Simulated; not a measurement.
# Transmission past a defect: Ta wire along [111], 3 atoms a period, Al in place of one Ta

What does the defect do to the conductance?

Method: DFT PBE, plane waves, PAW; relaxation of a wire's period, in the first sound run; inputs show where later runs differ.

Report form: the programs' logs are mostly left out.

### Step 1. The structure

The cell holds 3 atoms: 3 Ta. Its edges and angles: a = 9.148 Å, b = 9.511 Å, c = 2.875 Å, α = 90.0°, β = 90.0°, γ = 90.0°. Vacuum lies along a and b. The structure's axis is c.

### Step 2. Relaxing the period

Band widths follow the bond lengths, so the wire is relaxed first. The atoms and the third cell vector are free; the box across stays fixed as vacuum. A Fermi-Dirac smearing is set since the result may be a metal. The pressure printed is a third of the stress's trace over the whole box, vacuum included; only the stress along the axis is relaxed.

Contents of input.yaml:

```yaml
crystal:
  lattice:
    - [9.148, 0.0, 0.0]
    - [0.0, 9.511, 0.0]
    - [0.0, 0.0, 2.8752043406]
  atoms:
    - { symbol: Ta, position: [0.371665938, 0.357480812, 0.0] }
    - { symbol: Ta, position: [0.371665938, 0.642494864, 0.333333333] }
    - { symbol: Ta, position: [0.628289737, 0.499987838, 0.666666667] }
kpoints:
  mp_grid: { grid: [1, 1, 28] }
scf:
  occupations: { method: fermi_dirac, width: 0.05 }
hamiltonian:
  xc: pbe
relax:
  cell: { fix: [a, b, alpha, beta, gamma] }
  max_steps: 60
```

Run with:

```sh
> dft run input.yaml --threads 4 --pin off --max-ram 16384MiB --backend cpu --events-out ev --progress --plain --runs-dir out
```

It took 14 s on 4 threads of Arm Neoverse V2, shared host; peak memory 0.48 GiB.

The steps of the relaxation:

```csv
step,energy less that of the first step (eV),largest force component (eV/Å),pressure (GPa),volume (Å³)
1,0.0000,3.2258,-5.80,250.16
2,-1.2693,0.1314,-0.42,244.65
3,-1.3312,0.0609,-0.31,237.93
4,-1.3361,0.0752,0.44,231.72
5,-1.3422,0.0147,0.05,234.58
6,-1.3422,0.0148,0.06,234.35
7,-1.3423,0.0092,0.08,234.27
8*,-1.3416,0.0092,0.08,234.27
```

Relaxation steps marked * repeat the geometry before them on a plane-wave basis chosen anew for their cell, so energy and pressure can jump there.

The run keeps the 2 symmetry operations that it works with, so distortions that break them were not tested.

```csv
cell as run,before,after,change
c (Å),2.875,2.693,-6.4 %
```

The atoms that moved most (Å, along periodic axes as changes of fractional coordinates times the final cell, across vacuum about the mean position):

```csv
atom,dx,dy,dz,length
Ta1,0.080,0.138,0.002,0.159
Ta2,0.080,-0.138,-0.002,0.159
Ta3,-0.159,0.000,0.000,0.159
```

Final coordinates:

```xyz
3
Lattice="9.1480 0.0000 0.0000 0.0000 9.5110 0.0000 0.0000 0.0000 2.6926" Properties=species:S:1:pos:R:3
Ta    3.4796    3.5380    0.0024
Ta    3.4796    5.9728    0.8952
Ta    5.5884    4.7554    1.7951
```

Numbers from this step:

```yaml
energy_at_zero_smearing: -29789.1963 eV
cell_length_along_the_wire: 2.693 Å
```

The cell's length comes to 2.693 Å with spin left out.

### Step 3. The perfect wire

This step: DFT PBE, plane waves, PAW; channels and complex bands of a perfect wire.

At the relaxed period the Bloch states of the perfect wire are found at each energy: those that move forward count the open channels, and those that decay describe how a disturbance dies away inside the wire itself. An energy step of 0.035 eV is under the 0.039 eV that the program asks for its thermal average at 300 K.

Contents of input.yaml:

```yaml
crystal:
  lattice:
    - [9.148, 0.0, 0.0]
    - [0.0, 9.511, 0.0]
    - [0.0, 0.0, 2.6925944663]
  atoms:
    - { symbol: Ta, position: [0.380367183, 0.371990335, 0.000880027] }
    - { symbol: Ta, position: [0.380367183, 0.627985341, 0.332453306] }
    - { symbol: Ta, position: [0.610887247, 0.499987838, 0.666666667] }
kpoints:
  mp_grid: { grid: [1, 1, 30] }
scf:
  occupations: { method: fermi_dirac, width: 0.05 }
hamiltonian:
  xc: pbe
output:
  transmission:
    e_range: [-1.26, 1.26]
    de: 0.035
    kmesh: [1, 1]
    reduced_basis: true
    leads: [[0, 0]]
basis:
  ecutwfc: "350 eV"
```

Wall time 57 s (4 threads); peak memory 1.1 GiB; 3.4 min of CPU time.

Numbers from this step:

| Item | Value |
| --- | --- |
| energy at zero smearing | -29789.1831 eV |
| channels at the energy nearest the Fermi level, one spin | 7 |
| conductance of the lead as this run defines it | 6.359 G₀ |
| band gap | 0 eV |

Table of open channels of the lead, one spin by energy, zero at the Fermi level:

```csv
energy (eV),"open channels of the lead, one spin"
-1.26,2
-1.19,2
-1.12,2
-1.05,2
-0.98,2
-0.91,2
-0.84,2
-0.77,2
-0.70,3
-0.63,3
-0.59,3
-0.53,3
-0.46,5
-0.39,5
-0.32,5
-0.24,3
-0.17,5
-0.10,7
-0.04,7
0.00,7
0.04,5
0.10,5
0.17,3
0.24,3
0.32,3
0.39,4
0.46,6
0.53,6
0.59,7
0.63,7
0.70,7
0.77,7
0.84,5
0.91,7
0.98,7
1.05,7
1.12,7
1.19,6
1.26,6
```

The slowest values at each energy, most degenerate partners merged, listed up to 1.5 1/Å. The Im kz of the slowest decaying states by energy, zero at the Fermi level:

```csv
energy (eV),decay 1 (Å⁻¹),decay 2 (Å⁻¹),decay 3 (Å⁻¹),decay 4 (Å⁻¹)
-1.26,0.0750,0.111,0.235,0.268
-1.16,0.116,0.118,0.257,0.274
-1.05,0.121,0.131,0.237,0.239
-0.94,0.121,0.135,0.194,0.244
-0.84,0.125,0.129,0.137,0.245
-0.77,0.0787,0.121,0.137,0.241
-0.67,0.102,0.151,0.227,0.278
-0.56,0.0677,0.156,0.206,0.274
-0.46,0.160,0.181,0.268,0.379
-0.35,0.152,0.190,0.261,0.394
-0.24,0.0025,0.115,0.220,0.251
-0.14,0.0508,0.239,0.240,0.414
-0.04,0.224,0.255,0.421,0.469
0.00,0.218,0.258,0.423,0.462
0.04,0.0181,0.212,0.262,0.424
0.14,0.0505,0.0648,0.189,0.268
0.24,0.0810,0.0821,0.157,0.272
0.35,0.0872,0.105,0.274,0.434
0.46,0.0909,0.0961,0.274,0.436
0.56,0.0558,0.120,0.277,0.436
0.67,0.135,0.286,0.437,0.501
0.77,0.141,0.304,0.436,0.498
0.84,0.0130,0.141,0.317,0.436
0.94,0.137,0.332,0.434,0.481
1.05,0.128,0.341,0.432,0.474
1.16,0.110,0.346,0.430,0.466
1.26,0.0767,0.112,0.347,0.426
```

By hand: the program gives 5.6631 × 10^14 S/m² over the cell's cross-section of 87.01 Å² = 8.701 × 10^-19 m², so one cell conducts 4.927 × 10^-4 S. Divided by G0 = 2e²/h = 7.748 × 10^-5 S this is 6.36 G0, a resistance of 2.03 kΩ.

At the computed energy nearest the Fermi level there are 7 channels a spin, and the thermal average gives 6.36 G₀.

### Step 4. Relaxing the junction

This step: DFT PBE, plane waves, PAW; relaxation of a junction in a wire, ends held.

System of this step: Ta wire along [111], 3 atoms a period, Al in place of one Ta. The cell holds 27 atoms: 26 Ta and 1 Al. Cell: a = 9.148 Å, b = 9.511 Å, c = 24.233 Å, α = 90.0°, β = 90.0°, γ = 90.0°. Regions: held atoms, 18 atoms (18 Ta); free atoms, 9 atoms (8 Ta and 1 Al). Vacuum lies along a and b. The structure's axis is c.

9 atoms at the defect are free to relax, while 18 stay where the perfect wire has them, so that the ends still repeat as a lead. The cutoff is set under the files' recommended one to save time.

Contents of input.yaml:

```yaml
crystal:
  lattice:
    - [9.148, 0.0, 0.0]
    - [0.0, 9.511, 0.0]
    - [0.0, 0.0, 24.2333501969]
  atoms:
    - { symbol: Ta, position: [0.380367183, 0.371990335, 9.7781e-05] }
    - { symbol: Ta, position: [0.380367183, 0.627985341, 0.036939256] }
    - { symbol: Ta, position: [0.610887247, 0.499987838, 0.074074074] }
    - { symbol: Ta, position: [0.380367183, 0.371990335, 0.111208892] }
    - { symbol: Ta, position: [0.380367183, 0.627985341, 0.148050367] }
    - { symbol: Ta, position: [0.610887247, 0.499987838, 0.185185185] }
    - { symbol: Ta, position: [0.380367183, 0.371990335, 0.222320003] }
    - { symbol: Ta, position: [0.380367183, 0.627985341, 0.259161478] }
[... 15 atom lines left out ...]
    - { symbol: Ta, position: [0.610887247, 0.499987838, 0.851851852] }
    - { symbol: Ta, position: [0.380367183, 0.371990335, 0.88898667] }
    - { symbol: Ta, position: [0.380367183, 0.627985341, 0.925828145] }
    - { symbol: Ta, position: [0.610887247, 0.499987838, 0.962962963] }
magnetization:
  spin_polarized: true
kpoints:
  mp_grid: { grid: [1, 1, 2] }
scf:
  occupations: { method: fermi_dirac, width: 0.1 }
hamiltonian:
  xc: pbe
relax:
  constraints:
    - { sites: [0, 1, 2, 3, 4, 5, 6, 7, 8, 18, 19, 20, 21, 22, 23, 24, 25, 26] }
  f_tol: 0.06
  max_steps: 35
basis:
  ecutwfc: "350 eV"
```

Run time: 9.1 min. Hardware: 4 threads; peak memory 4.9 GiB; 35 min of CPU time.

Step by step:

```csv
step,energy less that of the first step (eV),largest force component (eV/Å)
1,0.0000,0.8653
2,-0.1812,0.4364
3,-0.3750,0.4853
4,-0.6710,0.4387
5,-1.0870,0.5074
6,-1.5091,0.4134
7,-1.8983,0.3487
8,-2.1197,0.3092
9,-2.2713,0.1298
10,-2.3105,0.0980
11,-2.3422,0.2453
12,-2.3672,0.3509
13,-2.4012,0.2307
14,-2.4413,0.2039
15,-2.4779,0.1199
16,-2.5137,0.1146
17,-2.5503,0.0842
18,-2.5839,0.0919
19,-2.5791,0.2029
20,-2.5956,0.0906
21,-2.5976,0.0497
22,-2.5976,0.0497
```

Relaxation step 19 was tried and not accepted.

The atoms that moved most (Å):

```csv
atom,dx,dy,dz,length
Ta12,-0.731,-1.520,-0.518,1.764
Ta17,-0.782,-0.871,-0.396,1.236
Al14,0.566,0.810,0.647,1.181
Ta11,0.904,-0.069,0.594,1.084
Ta10,-0.624,0.718,0.045,0.953
Ta18,-0.520,0.601,-0.505,0.942
Ta16,0.789,-0.452,-0.007,0.909
Ta13,-0.391,0.675,0.415,0.884
```

Numbers from this step:

```
energy at zero smearing : -258711.7943 eV
```

The largest force component on a free atom ends at 0.050 eV/Å, under the limit of 0.06. Al ends nearest to Ta at 2.70 Å, Ta at 2.71 Å, Ta at 2.90 Å, Ta at 2.96 Å and Ta at 3.01 Å. 8 atoms of the wire itself, hydrogen apart, moved by over 0.45 Å, up to 1.76 Å.

### Step 5. The open system

This step: DFT PBE, plane waves, PAW; transmission of a junction in a wire.

The cell is now read as a scatterer between two semi-infinite leads, named by two sites one period apart. The scattering states in its self-consistent potential are matched to the leads' states at each energy. One point across is taken, as for a wire in vacuum.

Contents of input.yaml:

```yaml
crystal:
  lattice:
    - [9.148, 0.0, 0.0]
    - [0.0, 9.511, 0.0]
    - [0.0, 0.0, 24.2333501969]
  atoms:
    - { symbol: Ta, position: [0.380367183, 0.371990335, 9.7781e-05] }
    - { symbol: Ta, position: [0.380367183, 0.627985341, 0.036939256] }
    - { symbol: Ta, position: [0.610887247, 0.499987838, 0.074074074] }
    - { symbol: Ta, position: [0.380367183, 0.371990335, 0.111208892] }
    - { symbol: Ta, position: [0.380367183, 0.627985341, 0.148050367] }
    - { symbol: Ta, position: [0.610887247, 0.499987838, 0.185185185] }
    - { symbol: Ta, position: [0.380367183, 0.371990335, 0.222320003] }
    - { symbol: Ta, position: [0.380367183, 0.627985341, 0.259161478] }
[... 15 atom lines left out ...]
    - { symbol: Ta, position: [0.610887247, 0.499987838, 0.851851852] }
    - { symbol: Ta, position: [0.380367183, 0.371990335, 0.88898667] }
    - { symbol: Ta, position: [0.380367183, 0.627985341, 0.925828145] }
    - { symbol: Ta, position: [0.610887247, 0.499987838, 0.962962963] }
kpoints:
  mp_grid: { grid: [1, 1, 4] }
scf:
  occupations: { method: fermi_dirac, width: 0.05 }
hamiltonian:
  xc: pbe
output:
  transmission:
    e_range: [-1.26, 1.26]
    de: 0.035
    kmesh: [1, 1]
    reduced_basis: true
    leads: [[24, 0]]
  dos: { projected: true, e_range: [-4, 3] }
  write_potential: true
  write_density: true
  volumetric_format: npy
  elf: true
basis:
  ecutwfc: "350 eV"
```

Run time: 3 min. Hardware: 4 threads; peak memory 3.5 GiB; 11 min of CPU time.

This step gave:

```
energy at zero smearing                                      : -258711.7763 eV
transmission at the energy nearest the Fermi level, one spin : 2.043
step of the lead's Hamiltonian                               : 38.2 meV
conductance of the junction                                  : 1.890 G₀
```

Table of transmission, one spin by energy, zero at the Fermi level:

energy (eV), transmission, one spin and a bar:
```
    -1.26       0.37 ##
    -1.19       0.46 ###
    -1.08       1.00 ##########
    -1.01       0.92 #########
    -0.91       0.44 ###
    -0.84       0.20 
    -0.73       0.68 ######
    -0.67       0.81 #######
    -0.56       0.60 #####
    -0.49       1.12 ###########
    -0.39       1.43 ###############
    -0.32       1.46 ###############
    -0.21       1.07 ##########
    -0.14       1.26 #############
    -0.04       1.96 #####################
     0.00       2.04 ######################
     0.04       1.48 ###############
     0.07       2.10 #######################
     0.14       1.42 ###############
     0.21       1.33 ##############
     0.32       1.42 ###############
     0.39       1.35 ##############
     0.49       2.13 #######################
     0.56       2.26 #########################
     0.59       2.41 ###########################
     0.67       2.70 ##############################
     0.73       2.53 ############################
     0.84       1.70 ##################
     0.91       2.24 ########################
     1.01       1.90 ####################
     1.08       1.69 ##################
     1.19       1.33 ##############
     1.26       1.27 #############
```

The open channels of the lead, one spin by energy, zero at the Fermi level:

```csv
energy (eV),"open channels of the lead, one spin"
-1.26,2
-1.19,2
-1.12,2
-1.05,2
-0.98,2
-0.91,2
-0.84,2
-0.77,2
-0.70,3
-0.63,3
-0.59,3
-0.53,1
-0.46,5
-0.39,5
-0.32,3
-0.24,5
-0.17,5
-0.10,7
-0.04,7
0.00,7
0.04,4
0.10,5
0.17,3
0.24,3
0.32,3
0.39,4
0.46,6
0.53,6
0.59,7
0.63,5
0.70,7
0.77,7
0.84,5
0.91,7
0.98,7
1.05,7
1.12,7
1.19,6
1.26,6
```

Projected DOS an atom over height of the atomic layer and energy from the Fermi level.  broadened by a Gaussian of 0.15 eV, since few k-points sample the long cell.

Ten even steps from '_' (0.24 states/eV) to '@' (2.13 states/eV), each cell a mean:
```
====++++++::++==++++++====::**++##++++**--++++======
++==++==++==**++##++**++**::++==++++++**--++++====++
**++**++**####**@@%%**##@@--++==++**++**++++********
####**##%%##**##%%%%**##@@::##++**##++**%%##**##%%**
++****++++%%**==++********--##++**##++**##**++++**##
++**##====##**--++==++======**====@@++##**++++**++**
****##%%****##++++====----::==----######******####**
**++++%%##++==##**++----==--------**##**==**%%**++**
**++++++**==--++##======++==--++==++++==++****++++**
++++**++==++==--++--++++##--**@@**==++++**++==++++++
********++++++==++====++==..##%%**--****++++++****++
##****####**%%@@##%%**##==..++++****%%%%++******####
@@@@%%@@@@%%@@@@##%%##****..##==**%%%%@@@@@@@@@@@@@@
**######**##**++******====..##====**++**%%######**##
--====----==--============::##**++++----====------==
------::::::::==--==--====::++====----::::::..::::--
......__....::::::========..==----::::..__..__......
________....::::----==--==__--::::..............____
......------------::------__------------------::::::
++==++++++++====------==++__--==++++++==++==========
--====--------::::--::--::__..::::::--::------======
::::::..................____..______..........::..::
```
Columns: height of the atomic layer (Å) from 0.00237 to 23.3 (not evenly spaced); rows upwards: energy from the Fermi level (eV) from -3.98 to 1.47.

ELF in the cb plane at fractional x = 0.380, with atoms of Ta within 0.2 Å of it. It is the smooth field of the valence electrons, not physical close to the nuclei.

Ten even steps from '0' (0.00) to '9' (0.91), each cell a mean:
```
00000000000000000000111110000000000000000000
00000000000000000124567664310000000000000000
22211000111000001357899987642100000012222111
34432111122110012468999998753211111123444222
34542111223221112478999999864322211123454211
33542112223321112368997578875444310122344211
53432466323432111247873248875455311465333235
74334777623542222135763357754455425777533367
75335614733653343234666666433455427515633572
75324756634554333344445553234445425656523475
42443565333334333443222431255435533564234346
23444433433443455335641332244335444433344444
53234445435663354256673354333333234445422443
42577633325764354367673355444543577633346774
33742752323553455356752333434534733743375256
33754752332234445432223324543333744743366466
43578622443344445542234324553332687523347863
43343101344444334544455323333443343124433321
54321101333333333444455322223454322124543211
44432111222222223333333322223455432234543211
33321100111111222111112222223444432223332211
11110000000001110000000001112233221111111100
00000000000000000000000000000000000000000000
00000000000000000000000000000000000000000000
```
Columns run along c (16.0 Å, from fractional 0.17 to 0.83 of the cell), rows up along b (9.5 Å). Atoms in or near the plane, at fractional coordinates: Ta at (0.22, 0.37), Ta at (0.26, 0.63), Ta at (0.67, 0.37), Ta at (0.70, 0.63), Ta at (0.78, 0.37), Ta at (0.81, 0.63).

Electrostatic potential energy in the cb plane at fractional x = 0.380, with atoms of Ta within 0.2 Å of it. With pseudopotentials it is smooth inside the atoms' cores, unlike the true potential.

Ten even steps from '0' (-58 eV) to '9' (6 eV), each cell a mean:
```
99999999999999999999999999999999999999999999
99999999999999999999999999999999999999999999
99999999999999999999999999999999999999999999
99999999999999999999999999999999999999999999
99999999999999999999998889999999999999999999
89999888999999999999986678999999999888999988
68998656789999888999976667999999987656799865
36886201479998877899976678999999985202588631
05874000379998766799988788888999973000478510
16885100479998766889999998766789984100478620
57987544688888888888789998655689987544789864
89988878886567899864457998655689988878899887
98766789874236899741026898877888766789986668
87411368874236899740026898888987411478852126
86200158986567899864347887678986100168730004
86300158998888999987778876557886200268740004
88633478999999999999999875557887533578864346
99877789999999999999999987678999877889987778
99999999999999999999999998889999999999999999
99999999999999999999999999999999999999999999
99999999999999999999999999999999999999999999
99999999999999999999999999999999999999999999
99999999999999999999999999999999999999999999
99999999999999999999999999999999999999999999
```
Columns run along c (16.0 Å, from fractional 0.17 to 0.83 of the cell; values clipped at the 3rd and 97th percentile), rows up along b (9.5 Å). Atoms in or near the plane, at fractional coordinates: Ta at (0.22, 0.37), Ta at (0.26, 0.63), Ta at (0.67, 0.37), Ta at (0.70, 0.63), Ta at (0.78, 0.37), Ta at (0.81, 0.63).

[end of part 1 of 2]

[Logs are printed without paths, hosts, clocks, repeated set-up lines and the standing remarks that a program may print on its own settings, such as how far it seeks lower states.]

[Hosts, paths, dates, database ids (printed as entryN), source tags and the programs' standing remarks are cut or masked in the printed files.]
